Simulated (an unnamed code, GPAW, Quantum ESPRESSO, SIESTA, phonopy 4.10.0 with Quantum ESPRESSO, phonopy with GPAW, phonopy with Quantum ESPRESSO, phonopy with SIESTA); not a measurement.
# BiB (Fm-3m): phonons from several programs

How far do programs and bases agree on the phonons of BiB (Fm-3m)?

Method: DFT LDA, scalar-relativistic, plane waves, JTH PAW pseudopotentials (first level), in Quantum ESPRESSO 7.5.

The structure was built from a prototype and need not be the compound's stable phase.

## 1. Starting point

Symmetry: Fm-3m, No. 225, cubic system. The conventional cell has a = 5.200 Å, b = 5.200 Å, c = 5.200 Å, α = 90.00°, β = 90.00°, γ = 90.00°. B has 6 Bi at 2.60 Å nearest. Nearest to Bi lie 6 B at 2.60 Å. Farther neighbours are not listed.

## 2. A first look

A cheap run with smearing and empty bands tells whether the crystal has a gap, which sets the smearing width and the k meshes later on.

This step: DFT LDA, scalar-relativistic, plane waves, PAW; PAW set soft_1 (unnamed code).

input.yaml reads:

```yaml
crystal:
  lattice:
    - [0.0, 2.6, 2.6]
    - [2.6, 0.0, 2.6]
    - [2.6, 2.6, 0.0]
  atoms:
    - { symbol: B, position: [0.0, 0.0, 0.0] }
    - { symbol: Bi, position: [0.5, 0.5, 0.5] }
kpoints:
  mp_grid: { grid: [6, 6, 6] }
hamiltonian:
  xc: lda
  pseudopotentials: { kind: paw, paw: { folder: soft_1 }, xc_functional: pbe }
scf:
  occupations: { method: gaussian, width: 0.1 }
output:
  forces: true
  stress: true
  eigenvalues: true
```

Launch:

```bash
$ dft run input.yaml --threads 4 --pin off --max-ram 17408MiB --backend cpu --events-out ev --progress --plain --runs-dir out
```

Numbers of over 12 decimals in the logs are rounded to 6 here.

The log of the run:

```text
Engine: dft, x86_64-unknown-linux-gnu
Pseudopotentials: kind: paw
Pseudopotential: B, paw, valence charge 3, recommended cutoff 420 eV (normal), soft_1/B.paw
Pseudopotential: Bi, paw, valence charge 15, recommended cutoff 420 eV (normal), soft_1/Bi.paw
Functional definition: SPW92
  exchange = slater_x
  correlation = pw_c
Crystal: 2 atoms, lattice volume = 35.152 Å³
Basis set: ecut = 420 eV, 701 PW (Γ)
Bands: 13, of which v1, the nominal top of the filled ones, is band 9 counted from 1 (8 counted from 0)
Symmetry: 48 space group operations
Space group: Fm-3m (ITA 225), of the structure as read, at distance tolerance 3.3e-5 Å
k-points: 16 of 216
Non-local potential: B, projectors of the file, l = 0: 2, l = 1: 2, l = 2: 1
Non-local potential: Bi, projectors of the file, l = 0: 2, l = 1: 2, l = 2: 2, l = 3: 1
PAW form: soft (Blöchl's): semilocal exchange-correlation on the pseudo side does not see the compensation charge
[...]
E_ewald      = -1621.252879
  E_core_change = 0.041013  (= ΣΔE_core)
  E_smearing   = -0.005227  (= −TS)
  E_closure    = -0.000000  (closes the sum)
  Σ components = -12235.208819   (vs F -12235.208819, Δ=0.00e0)
--- Forces (eV/Å), atoms counted from 1 ---
  atom   1  B     -0.00000000     0.00000000     0.00000000
  atom   2  Bi     0.00000000     0.00000000     0.00000000
  max |Σ_I F_I| component: 2.02e-29 eV/Å
--- Stress (GPa, compression-positive) ---
       -1.235041       0.000000      -0.000000
       -0.000000      -1.235041       0.000000
        0.000000       0.000000      -1.235041
  P = ⅓ Tr σ = -1.2350 GPa (-12.350 kbar)
--- Band table (eV; the first three rows and the last of 16) ---
  k-point 0: bands = [... 5 lower, -2.0737, 12.2906, 12.2906, 12.2906, 12.8767, 19.1349, 19.1349, 19.1350]
  k-point 1: bands = [... 5 lower, -1.6325, 9.3470, 12.4041, 12.4041, 14.6123, 17.5570, 17.6774, 17.6774]
  k-point 2: bands = [... 5 lower, -0.3762, 5.9475, 12.8330, 12.8330, 15.1418, 15.5775, 15.5775, 16.1046]
  k-point 15: bands = [... 5 lower, 1.9939, 6.5588, 6.6516, 8.2391, 12.8897, 18.0337, 18.1830, 20.7461]
[key lines of the parts left out:]
SCF converged after 6 iterations
Free energy (F): -12235.208819 eV
Fermi energy:    12.401289 eV
```

Wall time 0.18 s (4 threads of AMD EPYC 9R45, shared host); peak memory 0.3 GiB.

Worked out from the results:

```
pressure          : -1.235 GPa
volume per atom   : 17.58 Å³
gap on the k-mesh : 0 eV
```

No gap opens on this mesh, so smearing is kept; the start stands at -1.2 GPa.

## 3. Relaxing the cell, Quantum ESPRESSO LDA

A level has its own equilibrium cell, which is sought here; levels that aren't relaxed below take the first one's cell. Plane waves with JTH PAW potentials: the basis doesn't move with the atoms and converges with the cutoff.

This step: DFT LDA, scalar-relativistic, plane waves, JTH PAW pseudopotentials (Quantum ESPRESSO 7.5).

relax.py reads:

```python
import os
import numpy as np
from ase.io import read, write
from ase.calculators.espresso import Espresso, EspressoProfile
from ase.constraints import FixSymmetry
from ase.optimize import BFGS
from ase.filters import FrechetCellFilter

def calculator(label):
    return Espresso(profile=EspressoProfile(command='mpirun -n 4 pw.x -nk 4', pseudo_dir=os.path.abspath('pseudo')), directory=label,
                    pseudopotentials={'B': 'B.upf', 'Bi': 'Bi.upf'}, kpts=(14, 14, 14),
                    input_data=dict(ecutwfc=54.0, ecutrho=270.0, occupations='smearing', smearing='fd', degauss=0.00735, conv_thr=1e-10,
                                    mixing_beta=0.7, electron_maxstep=200, tprnfor=True, tstress=True))

atoms = read('POSCAR')
atoms.set_constraint(FixSymmetry(atoms, symprec=1e-3))
atoms.calc = calculator('relax')
opt = BFGS(FrechetCellFilter(atoms), trajectory='relax.traj')
if not opt.run(fmax=0.002, steps=80):
    raise RuntimeError('relaxation not converged')
print('cell', atoms.cell.cellpar().round(4), 'volume per atom', round(atoms.get_volume() / len(atoms), 4))
```

POSCAR reads:

```
B  Bi
 1.0000000000000000
     0.0000000000000000    2.6000000000000001    2.6000000000000001
     2.6000000000000001    0.0000000000000000    2.6000000000000001
     2.6000000000000001    2.6000000000000001    0.0000000000000000
 B   Bi 
   1   1
Direct
  0.0000000000000000  0.0000000000000000 -0.0000000000000000
  0.5000000000000000  0.5000000000000000  0.5000000000000000
```

Launch:

```bash
$ python relax.py
```

The log of the run:

```text
[clock times left out]
Step          Energy          fmax
BFGS:    0   -12168.640652        0.222117
BFGS:    1   -12168.642079        0.174068
BFGS:    2   -12168.643249        0.003773
BFGS:    3   -12168.643302        0.000537
cell [ 3.6505  3.6505  3.6505 60.     60.     60.    ] volume per atom 17.1998
```

Step by step:

| step | energy less that of the first step (eV) | volume (Å³) |
| --- | --- | --- |
| 1 | 0.0000 | 35.15 |
| 2 | -0.0014 | 34.99 |
| 3 | -0.0026 | 34.39 |
| 4 | -0.0027 | 34.40 |

| conventional cell, symmetrised | before | after | change |
| --- | --- | --- | --- |
| a (Å) | 5.200 | 5.163 | -0.7 % |
| b (Å) | 5.200 | 5.163 | -0.7 % |
| c (Å) | 5.200 | 5.163 | -0.7 % |
| volume (Å³/atom) | 17.58 | 17.20 | -2.1 % |

Final coordinates:

```xyz
2
Lattice="0.0000 2.5813 2.5813 2.5813 0.0000 2.5813 2.5813 2.5813 0.0000" Properties=species:S:1:pos:R:3 pbc="T T T"
B     0.0000    0.0000    0.0000
Bi    2.5813    2.5813    2.5813
```

Numbers from this step:

```
volume per atom : 17.20 Å³
```

The cutoff is raised for this step, since the stress converges more slowly than the forces and a low one would shrink the cell.

## 4. Forces on displaced supercells, Quantum ESPRESSO LDA (own cell)

Moving one atom of a 2×2×2 supercell by 0.02 Å and reading all forces gives a row of force constants; symmetry keeps the number of cells small.

forces.py reads:

```python
import os
import numpy as np
from ase.io import read, write
from ase.calculators.espresso import Espresso, EspressoProfile
from glob import glob

def calculator(label):
    return Espresso(profile=EspressoProfile(command='mpirun -n 4 pw.x -nk 4', pseudo_dir=os.path.abspath('pseudo')), directory=label,
                    pseudopotentials={'B': 'B.upf', 'Bi': 'Bi.upf'}, kpts=(6, 6, 6),
                    input_data=dict(ecutwfc=40.0, ecutrho=200.0, occupations='smearing', smearing='fd', degauss=0.00735, conv_thr=1e-10,
                                    mixing_beta=0.7, electron_maxstep=200, tprnfor=True, tstress=False))

forces = []
for name in sorted(glob('POSCAR-*')):
    atoms = read(name, format='vasp')
    atoms.calc = calculator(name.replace('POSCAR', 'disp'))
    forces.append(atoms.get_forces())
    print(name, 'energy', round(atoms.get_potential_energy(), 6), 'eV  largest force', round(float(abs(forces[-1]).max()), 5), 'eV/A', flush=True)
np.save('forces.npy', np.array(forces))
```

POSCAR reads:

```
B  Bi
 1.0000000000000000
     0.0000000000000000    2.5813155999999977    2.5813155999999982
     2.5813155999999990    0.0000000000000000    2.5813155999999986
     2.5813155999999990    2.5813155999999982    0.0000000000000000
 B   Bi 
   1   1
Direct
  0.0000000000000000  0.0000000000000000  0.0000000000000000
  0.4999999999999999  0.5000000000000000  0.5000000000000000
```

displace.py reads:

```python
import phonopy
from phonopy.interface.calculator import read_crystal_structure, write_supercells_with_displacements

cell, info = read_crystal_structure('POSCAR', interface_mode='vasp')
ph = phonopy.Phonopy(cell, supercell_matrix=[2, 2, 2], primitive_matrix='P')
ph.generate_displacements(distance=0.02)
write_supercells_with_displacements('vasp', ph.supercell, ph.supercells_with_displacements)
ph.save('phonopy_disp.yaml')
print(len(ph.supercells_with_displacements), 'displaced supercells of', len(ph.supercell), 'atoms')
```

Launch:

```bash
$ python displace.py
$ python forces.py
```

The log of the run:

```text
POSCAR-001 energy -97348.935931 eV  largest force 0.04891 eV/A
POSCAR-002 energy -97348.935494 eV  largest force 0.07986 eV/A
```

The largest force components lie between 0.049 and 0.080 eV/Å. The forces are taken at 40 Ry, well under the cutoff of the relaxation, so they carry a larger basis error.

## 5. Force constants by phonopy, Quantum ESPRESSO LDA (own cell)

Forces over shifts give the constants, symmetry fills in the rest, and the drift of the forces is removed so that the acoustic modes vanish at Γ. Only wavevectors that fit the supercell are exact.

phonons.py reads:

```python
import numpy as np
import phonopy

ph = phonopy.load('phonopy_disp.yaml', produce_fc=False, is_nac=False)
f = np.load('forces.npy')
ph.forces = f - f.mean(axis=1, keepdims=True)
ph.produce_force_constants()
ph.symmetrize_force_constants()
ph.run_mesh([2, 2, 2], is_gamma_center=True)
for q, w, x in zip(ph.mesh.qpoints, ph.mesh.weights, ph.mesh.frequencies):
    print('q', np.round(q, 4), 'weight', w, 'THz', np.round(x, 3))
ph.run_mesh([15, 15, 15], is_gamma_center=True)
ph.run_thermal_properties(temperatures=[100, 300], cutoff_frequency=0.05)
for t, F, S, C in zip(*ph.thermal_properties.thermal_properties):
    print(f'T {t:.0f} K  F {F:.3f} kJ/mol  S {S:.3f} J/K/mol  Cv {C:.3f} J/K/mol')
```

Launch:

```bash
$ python phonons.py
```

The log of the run:

```text
q [0. 0. 0.] weight 1 THz [-0.    -0.     0.     7.192  7.192  7.192]
q [-0.5  0.   0. ] weight 4 THz [ 1.831  1.831  3.552  8.473  8.473 11.429]
q [-0.5 -0.5  0. ] weight 3 THz [2.061 2.061 3.454 8.137 8.137 9.077]
T 100 K  F 5.576 kJ/mol  S 26.458 J/K/mol  Cv 29.096 J/K/mol
T 300 K  F -4.441 kJ/mol  S 69.054 J/K/mol  Cv 45.777 J/K/mol
```

Numbers from this step:

- share of modes beyond 3i cm⁻¹ on the dense interpolated mesh: 0
- mean frequency: 186.5 cm⁻¹
- Debye temperature (second moment): 403 K
- logarithmic mean frequency: 148.2 cm⁻¹
- lowest frequency on the path: 0 cm⁻¹
- highest optical zone-centre mode (no LO-TO term): 239.9 cm⁻¹
- lowest optical zone-centre mode: 239.9 cm⁻¹
- lowest mode on the q mesh (acoustic ones at the zone centre apart): 61.08 cm⁻¹
- zero-point energy per atom: 34.69 meV
- heat capacity at 300 K: 22.89 J/(mol atoms K)
- vibrational entropy at 300 K: 34.54 J/(mol atoms K)

No LO-TO term; unit eigenvectors of the mass-weighted matrix. Modes at Γ, with each element's share of the kinetic energy:

| mode | frequency (cm⁻¹) | symmetry | B % | Bi % |
| --- | --- | --- | --- | --- |
| 1 | 0.0 | T1u | 5 | 95 |
| 2 | 0.0 | T1u | 5 | 95 |
| 3 | 0.0 | T1u | 5 | 95 |
| 4 | 239.9 | T1u | 95 | 5 |
| 5 | 239.9 | T1u | 95 | 5 |
| 6 | 239.9 | T1u | 95 | 5 |

Displacements in mode 4 (239.9 cm⁻¹), the largest set to 1:
```
B1   0.00  0.09  1.00
Bi2  0.00  0.00 -0.05
```

Frequencies (cm⁻¹) at each irreducible wavevector; negative means imaginary. Frequencies by wavevector:

| q (fractions) | star | mode 1 | mode 2 | mode 3 | mode 4 | mode 5 | mode 6 |
| --- | --- | --- | --- | --- | --- | --- | --- |
| 0 0 0 | 1 | 0 | 0 | 0 | 239.9 | 239.9 | 239.9 |
| -0.5 0 0 | 4 | 61.08 | 61.08 | 118.5 | 282.6 | 282.6 | 381.2 |
| -0.5 -0.5 0 | 3 | 68.74 | 68.74 | 115.2 | 271.4 | 271.4 | 302.8 |

Phonopy, no LO-TO term. Phonon branches along the path, in cm⁻¹:

| point | branch 1 | branch 2 | branch 3 | branch 4 | branch 5 | branch 6 |
| --- | --- | --- | --- | --- | --- | --- |
| Γ | 0 | 0 | 0 | 240 | 240 | 240 |
| halfway | 51 | 51 | 89 | 274 | 274 | 288 |
| X | 69 | 69 | 115 | 271 | 271 | 303 |
| halfway | 70 | 77 | 113 | 271 | 283 | 305 |
| U | 70 | 92 | 105 | 271 | 308 | 310 |
| jump to K | 70 | 92 | 105 | 271 | 308 | 310 |
| halfway | 51 | 61 | 93 | 258 | 290 | 322 |
| Γ | 0 | 0 | 0 | 240 | 240 | 240 |
| halfway | 44 | 44 | 86 | 262 | 262 | 318 |
| L | 61 | 61 | 118 | 283 | 283 | 381 |
| halfway | 68 | 81 | 110 | 276 | 293 | 350 |
| W | 82 | 96 | 96 | 285 | 304 | 304 |
| halfway | 76 | 78 | 110 | 278 | 284 | 306 |
| X | 69 | 69 | 115 | 271 | 271 | 303 |

The phonon branches as a text plot (rows in cm⁻¹):

```
    373 |                                       *****
    357 |                                     **     **
    341 |                    **              *
    326 |                 ***  **           *          **
    310 |          ************  *                       ********
    294 |      ****     *      ** *        *         ****  ***
    278 |     **************     * *      *   *******************
    262 |   ***             ***** ***    * ***
    246 |****                    **********
    230 |
    214 |
    199 |
    183 |
    167 |
    151 |
    135 |
    119 |          *****                        ******        ***
    103 |       ***     ********             ***      ********
     87 |      *        **  **  **          *         ********
     71 |    **   **************  *        *       *******   ****
     56 |   *  ***            **** *     **  ********
     40 |  * **                  ****   *  **
     24 | ***                      **** ***
      8 |**                          ***
         Γ           X  U|K            Γ         L        W     X
```

The phonon density of states has structure finer than the step of the table below, so its rows give means over 10 cm⁻¹, whole bins alone (the curve runs from -10 to 402 cm⁻¹). Peaks (cm⁻¹: height): B 274.9: 0.0833; Bi 67.7: 0.0716, 106.6: 0.0616.

Phonopy on the run's constants, 19x19x19 mesh, Gaussian sigma 2.9 cm-1. Table of phonon density of states by wavenumber; means over each step; values in 1/cm⁻¹/cell:

| wavenumber (cm⁻¹) | B | Bi |
| --- | --- | --- |
| 0 | 0 | 4.8e-5 |
| 10 | 2.1e-5 | 4.5e-4 |
| 20 | 8.2e-5 | 0.00187 |
| 30 | 1.6e-4 | 0.00457 |
| 40 | 2.8e-4 | 0.00995 |
| 50 | 3.9e-4 | 0.0207 |
| 60 | 5.4e-4 | 0.0486 |
| 70 | 7.0e-4 | 0.0642 |
| 80 | 3.5e-4 | 0.0365 |
| 90 | 2.0e-4 | 0.0249 |
| 100 | 1.6e-4 | 0.0351 |
| 110 | 1.7e-4 | 0.0442 |
| 120 | 1.3e-5 | 0.00574 |
| 130 | 0 | 1.5e-5 |
| 140 | 0 | 0 |
| 150 | 0 | 0 |
| 160 | 0 | 0 |
| 170 | 0 | 0 |
| 180 | 0 | 0 |
| 190 | 0 | 0 |
| 200 | 0 | 0 |
| 210 | 0 | 0 |
| 220 | 0 | 0 |
| 230 | 1.7e-5 | 7.5e-7 |
| 240 | 0.00164 | 7.2e-5 |
| 250 | 0.00735 | 2.3e-4 |
| 260 | 0.0177 | 3.2e-4 |
| 270 | 0.0562 | 6.8e-4 |
| 280 | 0.0591 | 7.3e-4 |
| 290 | 0.0333 | 4.0e-4 |
| 300 | 0.0294 | 2.8e-4 |
| 310 | 0.0237 | 1.6e-4 |
| 320 | 0.0164 | 7.8e-5 |
| 330 | 0.0164 | 5.4e-5 |
| 340 | 0.0137 | 3.4e-5 |
| 350 | 0.00936 | 1.8e-5 |
| 360 | 0.00679 | 1.0e-5 |
| 370 | 0.00434 | 1.9e-6 |
| 380 | 0.00138 | 0 |
| 390 | 2.8e-5 | 0 |

Harmonic thermodynamic functions per atom, summed by phonopy over a mesh off the zone centre; melting is ignored. Thermodynamic functions:

| T (K) | F_vib (meV/atom) | S (J/mol-atom/K) | C_V (J/mol-atom/K) |
| --- | --- | --- | --- |
| 0 | 34.69 | 0 | 0 |
| 50 | 33.76 | 5.376 | 8.505 |
| 100 | 28.88 | 13.24 | 14.55 |
| 200 | 8.37 | 25.64 | 20.81 |
| 300 | -23.06 | 34.54 | 22.89 |
| 400 | -62.49 | 41.26 | 23.74 |
| 500 | -108.1 | 46.61 | 24.16 |
| 600 | -158.8 | 51.04 | 24.39 |
| 700 | -213.7 | 54.81 | 24.54 |
| 800 | -272.2 | 58.09 | 24.63 |
| 900 | -334 | 61 | 24.7 |
| 1000 | -398.6 | 63.6 | 24.74 |

The lowest mode on the 2×2×2 mesh, acoustic ones at Γ apart, lies at 61 cm⁻¹.

## 6. Relaxing the cell, GPAW LDA

A level has its own equilibrium cell, which is sought here; levels that aren't relaxed below take the first one's cell. Plane waves don't move with the atoms and converge with the cutoff; the PAW setups add fixed atomic parts.

This step: DFT LDA, scalar-relativistic, plane waves, GPAW PAW setups (GPAW 26.7.0).

relax.py reads:

```python
import os
import numpy as np
from ase.io import read, write
from gpaw import GPAW, PW, FermiDirac
from ase.constraints import FixSymmetry
from ase.optimize import BFGS
from ase.filters import FrechetCellFilter

def calculator(label):
    return GPAW(mode=PW(850), xc='LDA', kpts={'size': (14, 14, 14), 'gamma': True}, occupations=FermiDirac(0.1),
                convergence={'forces': 1e-4, 'density': 1e-7}, maxiter=200, txt=label + '.txt')

atoms = read('POSCAR')
atoms.set_constraint(FixSymmetry(atoms, symprec=1e-3))
atoms.calc = calculator('relax')
opt = BFGS(FrechetCellFilter(atoms), trajectory='relax.traj')
if not opt.run(fmax=0.002, steps=80):
    raise RuntimeError('relaxation not converged')
print('cell', atoms.cell.cellpar().round(4), 'volume per atom', round(atoms.get_volume() / len(atoms), 4))
```

POSCAR is that of step 4.

Launch:

```bash
$ mpirun -n 4 gpaw python relax.py
```

The log of the run:

```text
[clock times left out]
Step          Energy          fmax
BFGS:    0      -10.546588        0.010007
BFGS:    1      -10.546589        0.007769
BFGS:    2      -10.546582        0.000002
cell [ 3.6494  3.6494  3.6494 60.     60.     60.    ] volume per atom 17.1833
cell [ 3.6494  3.6494  3.6494 60.     60.     60.    ] volume per atom 17.1833
cell [ 3.6494  3.6494  3.6494 60.     60.     60.    ] volume per atom 17.1833
cell [ 3.6494  3.6494  3.6494 60.     60.     60.    ] volume per atom 17.1833
```

Little changed from the start: no atom moved by 0.005 Å and no cell edge by 0.1 %.

Worked out from the results:

```
volume per atom : 17.18 Å³
```

Its volume is 0.1 % below that of the first level. The cutoff is raised for this step, since the stress converges more slowly than the forces and a low one would shrink the cell.

## 7. Displaced cells, GPAW LDA (own cell)

forces.py reads:

```python
import os
import numpy as np
from ase.io import read, write
from gpaw import GPAW, PW, FermiDirac
from glob import glob
from ase.parallel import parprint, world

def calculator(label):
    return GPAW(mode=PW(650), xc='LDA', kpts={'size': (6, 6, 6), 'gamma': True}, occupations=FermiDirac(0.1),
                convergence={'forces': 1e-4, 'density': 1e-7}, maxiter=200, txt=label + '.txt')

forces = []
for name in sorted(glob('POSCAR-*')):
    atoms = read(name, format='vasp')
    atoms.calc = calculator(name.replace('POSCAR', 'disp'))
    forces.append(atoms.get_forces())
    parprint(name, 'energy', round(atoms.get_potential_energy(), 6), 'eV  largest force', round(float(abs(forces[-1]).max()), 5), 'eV/A', flush=True)
if world.rank == 0:
    np.save('forces.npy', np.array(forces))
```

POSCAR reads:

```
B  Bi
 1.0000000000000000
     0.0000000000000000    2.5804905000000002    2.5804905000000002
     2.5804905000000011    0.0000000000000000    2.5804905000000007
     2.5804905000000011    2.5804905000000002    0.0000000000000000
 B   Bi 
   1   1
Direct
  0.0000000000000000  0.0000000000000000 -0.0000000000000000
  0.5000000000000000  0.5000000000000000  0.5000000000000000
```

displace.py is that of step 4.

Launch:

```bash
$ python displace.py
$ mpirun -n 4 gpaw python forces.py
```

The log of the run:

```text
POSCAR-001 energy -84.172951 eV  largest force 0.04778 eV/A
POSCAR-002 energy -84.172512 eV  largest force 0.07878 eV/A
```

Worked out from the results:

* net force left over, by displaced cell: 0, 0 eV/Å

The largest force components lie between 0.048 and 0.079 eV/Å. The forces are taken at 650 eV, well under the cutoff of the relaxation, so they carry a larger basis error.

[end of part 1 of 3]

[Host names and launcher messages were left out of these logs when they were recorded.]

[Logs are printed without paths, hosts, clocks, repeated set-up lines and the standing remarks that a program may print on its own settings, such as how far it seeks lower states.]

[Hosts, paths, dates, database ids (printed as entryN), source tags and the programs' standing remarks are cut or masked in the printed files.]
